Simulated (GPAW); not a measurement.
Two runs on Te2W (bilayer of trigonal-prismatic sheets, stacked parallel).

The cell holds 6 atoms: 2 W and 4 Te. Cell: a = 3.466 Å, b = 3.466 Å, c = 21.500 Å, α = 90.0°, β = 90.0°, γ = 120.0°. It derives from Te2W. Vacuum lies along c.

```xyz
6
Lattice="3.4660 0.0000 0.0000 -1.7330 3.0016 0.0000 0.0000 0.0000 21.5000" Properties=species:S:1:pos:R:3
W     0.0000    2.0011    7.2909
Te    1.7330    1.0005    9.0903
Te    1.7330    1.0005    5.4951
W     3.4660    0.0000   14.2080
Te    0.0000    2.0011   16.0049
Te    0.0000    2.0011   12.4108
```

The structure was relaxed with LDA. The runs that relaxed it are not among those shown. Spin-orbit coupling is left out unless a run names it.

The first (GPAW, one-shot HSE06 on LDA, PAW, 9×9×1 mesh, static) moved the gap on the mesh from 1.17 eV to 1.64 eV.

**Question.** What gap does the second give (GPAW, G0W0 on LDA, PAW, 9×9×1 mesh, 168 bands, screening to 48 eV, full frequency, Hilbert transform)?

1.74 eV, that is +0.10 eV from the first. The hybrid holds a fixed share of exchange, while G0W0 computes the screening of this system.

These stock PAW sets were not made for GW; the filled d or f shell of Te and W lies in the frozen core, which bears on start and correction.

In the G0W0 run levels were corrected at 2 k points alone, so a gap called «on the mesh» is the least over those, and an edge elsewhere would be missed.

Measured cost of this study's runs, whether or not they are used above (GPAW, Te2W, 6 atoms, cutoff 450 eV), all on 8 MPI ranks of Arm Neoverse V1, shared host:

| run | level | k-mesh | bands | screening cutoff | frequencies | wall time |
| --- | --- | --- | --- | --- | --- | --- |
| SCF | LDA | 12×12×1 | – | – | – | 31 s |
| states at fixed density | LDA | 9×9×1 | 373 | – | – | 6.4 min |
| G0W0 | LDA | 9×9×1 | 168 | 48 eV | full frequency | 7.4 min |
| hybrid levels | HSE06 on LDA | 9×9×1 | – | – | – | 19 s |

Each time is that of one step. Some steps read the files of earlier runs, which need not all be listed here.

[Paths, hosts, dates, memory and timing lines, banners, echoed tables and standing remarks are left out of the program output.]

[Logs are printed without paths, hosts, clocks, repeated set-up lines and the standing remarks that a program may print on its own settings, such as how far it seeks lower states.]

[Runs of the session that timed out or met a known fault of the program may be left out.]

[Hosts, paths, dates, database ids (printed as entryN), source tags and the programs' standing remarks are cut or masked in the printed files.]
